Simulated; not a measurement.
# A frame of glassy nearly rigid 91GeO2-6Al2O3-3Sc2O3 (mol %) from 2500 K (102 atoms) under strain, part 3 of 3

How stiff is a frame of glassy nearly rigid 91GeO2-6Al2O3-3Sc2O3 (mol %) from 2500 K (102 atoms)?

Kohn-Sham DFT, PBE, PAW (set soft_1), plane waves.

The cell: 29 Ge, 4 Al, 2 Sc and 67 O. The network of bonds at the start is that of the classical potential that made the cell. Sampling is at Γ alone.

So far. Step 7 (Volume -6 %): The relaxation converged after 14 steps, 1.87 eV below its start, with a largest force component of 0.029 eV/Å. Step 7 (Volume -6 %): Volume -6 %: the energy stands 0.697 eV above that of the reference, at a pressure of 2.75 GPa.

**8. Volume +6 %**

The relaxed cell is scaled to another volume.

input.yaml reads:

```yaml
crystal:
  lattice:
    - [11.55425, -0.14987, -0.1727]
    - [-0.14987, 11.55896, -0.27066]
    - [-0.1727, -0.27066, 11.85319]
  atoms:
    [... the 102 atom lines of step 4 ...]
kpoints:
  mp_grid: { grid: [1, 1, 1] }
hamiltonian:
  xc: pbe
  pseudopotentials: { kind: paw, paw: { folder: soft_1 } }
scf:
  occupations: { method: fixed }
output:
  forces: true
  eigenvalues: true
  stress: true
relax:
  f_tol: 0.05
  max_steps: 70
```

Run with:

```sh
$ dft run input.yaml --threads 4 --pin off --max-ram 8192MiB --backend cpu --events-out ev --progress --plain --runs-dir out
```

Numbers of over 12 decimals in the logs are rounded to 6 here.

What it wrote:

```text
Warning: output.stress: scf.convergence.dr2_threshold = 1e-7 eV (the SCF's general default) is looser than the 1.02e-8 eV advised for a printed stress (1e-10 eV for each atom of the cell: 102). What an SCF threshold leaves in a stress goes as its square root, and in the free energy as the threshold itself, and one threshold admits the most on a small cell: [...]
[...]
Pseudopotentials: kind: paw
Pseudopotential: Ge, paw, valence charge 14, recommended cutoff 420 eV (normal), soft_1/Ge.paw
Pseudopotential: Al, paw, valence charge 3, recommended cutoff 420 eV (normal), soft_1/Al.paw
Pseudopotential: Sc, paw, valence charge 11, recommended cutoff 420 eV (normal), soft_1/Sc.paw
Pseudopotential: O, paw, valence charge 6, recommended cutoff 420 eV (normal), soft_1/O.paw
[... 5 lines on functional and potentials left out ...]
Crystal: 102 atoms, lattice volume = 1581.583 Å³
Basis set: ecut = 420 eV, 30903 PW (Γ), exchange–correlation on 160×160×160 points (8 copies of the dense FFT grid, shifted against one another)
Bands: 523, of which v1, the nominal top of the filled ones, is band 421 counted from 1 (420 counted from 0)
Symmetry: 1 space group operations
Space group: P1 (ITA 1), of the structure as read, at distance tolerance 1.2e-4 Å
k-points: 1
[... 9 lines on functional and potentials left out ...]
Initial density: superposition of atomic densities (chi_scale 0.1, normalization cell, long waves kept (reshape's long-wave potential 0.42 eV rms))
Initial wavefunctions: pseudopotential atomic-orbital guess
[...]
SCF iter   1: F=—  HF=-169030.310059 eV  |F-HF|=—  |Δ(HF+E_count)|=         —  Δρ=9.00e-2  dr2=9.38e1  ethr=3.10e-3  ⟨swp⟩=4.0  Hψ=1860  notcnv=0  defer=96
preconditioner: auto → Resta (q_TF=auto, 2.456 Å⁻¹)  ε∞=2.8  [insulator: Δε(μ)=1.593 eV  Ē_g=20.188 eV  n_scr=402 (ndim 8)  ℏωp=26.8 eV  f_vac=0.145  ε∞_Penn≈2.8]
[...]
SCF iter   9: F=—  HF=-169003.195835 eV  |F-HF|=—  |Δ(HF+E_count)|=   2.29e-4  Δρ=6.85e-5  dr2=6.80e-5  ethr=5.61e-8  ⟨swp⟩=2.0  Hψ=845  notcnv=0  defer=100
SCF iter  10: F=-169003.195871 eV  HF=-169003.195870 eV  |F-HF|=1.20e-6  |Δ(HF+E_count)|=   3.54e-5  Δρ=2.78e-5  dr2=1.31e-5  ethr=7.42e-9  ⟨swp⟩=13.0  Hψ=3057  notcnv=0
SCF 1 converged in 10 iterations: F = -169003.195871 eV  dr2 = 1.31e-5
[...]
relax step   1: F+E_penalty+E_count = -169003.19587120 eV  Δ(F+E_penalty+E_count) = +0.000e0 eV  max|allowed force component| = 7.126e-1 eV/Å  Δτ_max = 0.0000 Å  (10 SCF iters, dr2 threshold 6.25e-5 eV, accepted)
[...]
relax step   2: F+E_penalty+E_count = -169004.03527790 eV  Δ(F+E_penalty+E_count) = -8.394e-1 eV  max|allowed force component| = 3.629e-1 eV/Å  Δτ_max = 0.1008 Å  (7 SCF iters, dr2 threshold 3.17e-5 eV, accepted)
[...]
relax step   5: F+E_penalty+E_count = -169004.50145398 eV  Δ(F+E_penalty+E_count) = -9.220e-2 eV  max|allowed force component| = 8.288e-2 eV/Å  Δτ_max = 0.0973 Å  (10 SCF iters, accepted)
[...]
relax step  10: F+E_penalty+E_count = -169004.60088822 eV  Δ(F+E_penalty+E_count) = -6.033e-2 eV  max|allowed force component| = 2.465e-1 eV/Å  Δτ_max = 0.1949 Å  (10 SCF iters, accepted)
[...]
relax step  15: F+E_penalty+E_count = -169004.86751029 eV  Δ(F+E_penalty+E_count) = -7.610e-3 eV  max|allowed force component| = 4.466e-1 eV/Å  Δτ_max = 0.1045 Å  (6 SCF iters, dr2 threshold 4.11e-5 eV, accepted)
[...]
relax step  20: F+E_penalty+E_count = -169004.90578260 eV  Δ(F+E_penalty+E_count) = -1.749e-3 eV  max|allowed force component| = 5.412e-2 eV/Å  Δτ_max = 0.0252 Å  (8 SCF iters, accepted)
Step cancelled. What follows is not a result of the run: it is the report of the last solve that finished, which converged after 8 SCF iterations.
Free energy (F): -169004.905783 eV
Harris-Foulkes:  -169004.905783 eV  (|F-HF|=1.29e-8)
Internal energy: -169004.905783 eV  (E = F + TS)
E sigma→0 (E₀):  -169004.905783 eV
Fermi energy:    3.002603 eV
--- Per-component energies (eV) ---
[...]
Σ components = -169004.905783   (vs F -169004.905783, Δ=0.00e0)
--- Forces (eV/Å), atoms counted from 1 ---
  atom   1  Ge    -0.01171932     0.00302734    -0.00001277
  atom   2  Ge    -0.00371057     0.00308167    -0.00603010
  atom   3  Ge    -0.00122155    -0.00198491     0.00414625
  atom   4  Ge    -0.00530135    -0.00838564    -0.00679733
[...]
atom 102  O      0.00387555     0.00743467    -0.00672477
  max |Σ_I F_I| component: 1.14e-4 eV/Å
--- Stress (GPa, compression-positive) ---
       -2.316364       0.134535      -0.688972
        0.134535      -2.131278       0.060207
       -0.688972       0.060208      -2.068076
  P = ⅓ Tr σ = -2.1719 GPa (-21.719 kbar)
--- Band table (eV) ---
  k-point 0: bands = ["-45.4424", "-44.5473", "-24.1880", "-24.1208", [... 507 levels ...], "12.1982", "12.2616", "12.2692", "12.2875", "12.3381", "12.3861", "12.4435", "12.4836", "12.5169", "12.5650", "12.6038", "12.6487"]
End of that report.
Error: SIGTERM received: cancelled by the caller after 20 completed ionic steps
```

Wall time 8.8 min (4 threads of Arm Neoverse V2, shared host); peak memory 2.5 GiB.

The relaxation was stopped at its limit after 20 steps, 1.71 eV below its start, with a largest force component of 0.054 eV/Å.

Volume +6 %: the energy stands 0.384 eV above that of the reference.

**9. Volume -10 %**

The relaxed cell is scaled to another volume.

Input and log are left out; they have the form of those shown for this kind of step.

The job ended after 5.3 min (4 threads of Arm Neoverse V2, shared host; peak memory 2.2 GiB).

The relaxation was stopped at its limit after 14 steps, 5.60 eV below its start, with a largest force component of 0.076 eV/Å.

Volume -10 %: the energy stands 2.13 eV above that of the reference.

**10. Stretched by 1 % along x**

The relaxed cell is strained along x alone, which gives the stiffness along x and its coupling to y and z.

input.yaml, the sections that differ from step 8:

```yaml
crystal:
  lattice:
    - [11.44532, -0.14699, -0.16938]
    - [-0.14846, 11.33662, -0.26545]
    - [-0.17107, -0.26545, 11.62519]
  atoms:
    [... the 102 atom lines of step 4 ...]
# kpoints, hamiltonian, scf, output, relax: as in step 8
```

What it wrote:

```text
[...]
Crystal: 102 atoms, lattice volume = 1506.981 Å³
Basis set: ecut = 420 eV, 29463 PW (Γ), exchange–correlation on 160×160×160 points (8 copies of the dense FFT grid, shifted against one another)
Bands: 523, of which v1, the nominal top of the filled ones, is band 421 counted from 1 (420 counted from 0)
Symmetry: 1 space group operations
[...]
k-points: 1
[...]
SCF iter   1: F=—  HF=-169034.498250 eV  |F-HF|=—  |Δ(HF+E_count)|=         —  Δρ=9.49e-2  dr2=1.01e2  ethr=3.10e-3  ⟨swp⟩=4.0  Hψ=1865  notcnv=0  defer=96
[...]
SCF iter   9: F=—  HF=-169005.157135 eV  |F-HF|=—  |Δ(HF+E_count)|=   2.52e-4  Δρ=6.48e-5  dr2=5.76e-5  ethr=4.39e-8  ⟨swp⟩=2.0  Hψ=845  notcnv=0  defer=100
SCF iter  10: F=-169005.157163 eV  HF=-169005.157162 eV  |F-HF|=6.76e-7  |Δ(HF+E_count)|=   2.75e-5  Δρ=2.59e-5  dr2=1.04e-5  ethr=6.84e-9  ⟨swp⟩=13.0  Hψ=2772  notcnv=0
SCF 1 converged in 10 iterations: F = -169005.157163 eV  dr2 = 1.04e-5
[...]
relax step   1: F+E_penalty+E_count = -169005.15716293 eV  Δ(F+E_penalty+E_count) = +0.000e0 eV  max|allowed force component| = 3.390e-1 eV/Å  Δτ_max = 0.0000 Å  (10 SCF iters, dr2 threshold 6.25e-5 eV, accepted)
[...]
relax step   2: F+E_penalty+E_count = -169005.21406096 eV  Δ(F+E_penalty+E_count) = -5.690e-2 eV  max|allowed force component| = 1.692e-1 eV/Å  Δτ_max = 0.0190 Å  (6 SCF iters, dr2 threshold 7.18e-6 eV, accepted)
[...]
relax step   3: F+E_penalty+E_count = -169005.23496002 eV  Δ(F+E_penalty+E_count) = -2.090e-2 eV  max|allowed force component| = 4.420e-2 eV/Å  Δτ_max = 0.0186 Å  (9 SCF iters, accepted)
SCF converged after 9 iterations
Free energy (F): -169005.234960 eV
[...]
Internal energy: -169005.234960 eV  (E = F + TS)
E sigma→0 (E₀):  -169005.234960 eV
Fermi energy:    3.541399 eV
[...]
Σ components = -169005.234960   (vs F -169005.234960, Δ=0.00e0)
--- Forces (eV/Å), atoms counted from 1 ---
  atom   1  Ge    -0.01329385    -0.00217382    -0.00573559
  atom   2  Ge     0.00648102     0.01022540     0.02000423
  atom   3  Ge     0.00206151    -0.01604623     0.00081975
  atom   4  Ge     0.04420471     0.00438127     0.00709246
[...]
atom 102  O      0.01596719     0.01120484    -0.00223933
  max |Σ_I F_I| component: 4.21e-5 eV/Å
--- Stress (GPa, compression-positive) ---
       -1.066051       0.002262      -0.000702
        0.002262      -0.389332      -0.007950
       -0.000704      -0.007952      -0.434872
  P = ⅓ Tr σ = -0.6301 GPa (-6.301 kbar)
--- Band table (eV) ---
[...]
--- Relaxed structure (3 steps of the walk, 3 accepted, 0 SCFs on fresh bases) ---
  F+E_penalty+E_count = -169005.23496002 eV   max|allowed force component| = 4.420e-2 eV/Å
  atoms:
    - { symbol: Ge, position: [0.075662, 0.651055, 0.925735] }
    - { symbol: Ge, position: [0.897360, 0.514865, 0.100148] }
    - { symbol: Ge, position: [0.737246, 0.371955, 0.588059] }
    - { symbol: Ge, position: [0.529703, 0.244477, 0.037333] }
[...]
- { symbol: O, position: [0.576044, 0.921630, 0.841294] }
```

Elapsed: 79 s, on 4 threads; peak memory 2.4 GiB.

The relaxation converged after 3 steps, 0.0778 eV below its start, with a largest force component of 0.044 eV/Å.

Stretched by 1 % along x: the energy stands 0.0552 eV above that of the reference, at a pressure of -0.630 GPa.

**11. Pressure against volume**

Atoms are relaxed at each volume, in the scaled cell.

```csv
volume change (%),volume (Å³/atom),energy change (meV/atom),pressure (GPa),largest move on relaxing (Å),bonds,gap (eV)
-6,13.750,6.83,2.75,0.85,149,2.34
-3,14.189,1.37,1.23,0.68,149,2.31
+0,14.628,0.00,-0.02,-,147,2.35
+3,15.067,2.10,-1.41,0.12,147,2.28
```

**12. Uniaxial strain and shear**

Stress (GPa, compression positive) less that of the relaxed cell, atoms relaxed:

```csv
strain,xx,yy,zz,xy,energy change (meV/atom)
stretched by 1 % along x,-1.041,-0.366,-0.413,0.000,0.54
```

**13. What came out**

The bulk modulus, from the slope of pressure against ln V over the three points nearest the relaxed volume, is 43.9 GPa; between neighbouring points the slope runs 48, 41 and 47 GPa from the smallest volume up, without a steady fall, so no pressure derivative is given. The count of bonds runs from 147 to 149 over the series, so at some points contacts cross the cutoffs. At -6 % and -3 % some atom moved by over 0.5 Å on relaxing, so those points may sit in another local minimum. The gap goes from 2.34 eV at the smallest volume to 2.28 eV at the largest, not monotonically (lowest 2.28, highest 2.35 eV), on the run's k-points.

**Limits.** The reference ran with fermi-dirac smearing of 0.215 eV, but 4 of the 4 strained cells with fixed occupations. Strains are finite and relaxations stop at the force tolerance of the input, which can leave moduli too stiff; they are those of a static cell at zero temperature. Volumes are changed with the cell's shape held, so in an anisotropic solid the modulus lies over the one under free hydrostatic load. The program notes that the SCF threshold of the relaxations is loose for the stress.

The DFT runs together took 40 min of wall time.

[Logs are printed without paths, hosts, clocks, repeated set-up lines and the standing remarks that a program may print on its own settings, such as how far it seeks lower states.]

[Hosts, paths, dates, database ids (printed as entryN), source tags and the programs' standing remarks are cut or masked in the printed files.]
